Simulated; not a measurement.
Consider KCl(001) slab, 2 layers.

The cell holds 4 atoms: 2 Cl and 2 K. Its edges and angles: a = 4.425 Å, b = 4.425 Å, c = 30.090 Å, α = 90.0°, β = 90.0°, γ = 90.0°. Vacuum lies along c.

```
Cl K
1.0
     3.12874    3.12874    0.00000
    -3.12874    3.12874    0.00000
     0.00000    0.00000   30.09003
Cl K
2 2
Cartesian
  0.0000 3.1287 6.4581
  0.0000 0.0000 9.6869
  0.0000 0.0000 6.5186
  0.0000 3.1287 9.6264
```

Method: DFT PBE, scalar-relativistic, plane waves, PAW. Run with cutoff 420 eV, 4×4×1 k-mesh, fixed occupations. Values taken over the cell's volume include its vacuum. Dielectric tensors refer to the cell with its vacuum. The starting cell was built on a prototype and not taken from a measurement.

**Question.** Give the Born charge (rows field, columns displacement) at this level of theory.

Neutrality makes the Born charges add up to zero. The most electronegative element, Cl, alone carries negative charge. Symmetry leaves 2 kinds of site among the 4 atoms, and equivalent atoms share their principal values. Mean Born charge (rows field, columns displacement): Cl1 -0.94, K3 0.94 e.

Born charge (rows field, columns displacement) (e), principal values of the symmetric part by kind of site:

| atom | atoms with these values | low | middle | high | mean |
| --- | --- | --- | --- | --- | --- |
| Cl1 | 2 | -1.17 | -1.17 | -0.47 | -0.94 |
| K3 | 2 | 0.47 | 1.17 | 1.17 | 0.94 |

In full for Cl1:

```
-1.17  0.00  0.00
 0.00 -1.17  0.00
 0.00  0.00 -0.47
```

Run time: 15 s on 8 threads of AMD EPYC 9R45 (Zen 5), shared host (DFPT phonons, PBE, KCl, 4 atoms, k-mesh 4×4×1, cutoff 420 eV).

[Logs are printed without paths, hosts, clocks, repeated set-up lines and the standing remarks that a program may print on its own settings, such as how far it seeks lower states.]

[Hosts, paths, dates, database ids (printed as entryN), source tags and the programs' standing remarks are cut or masked in the printed files.]
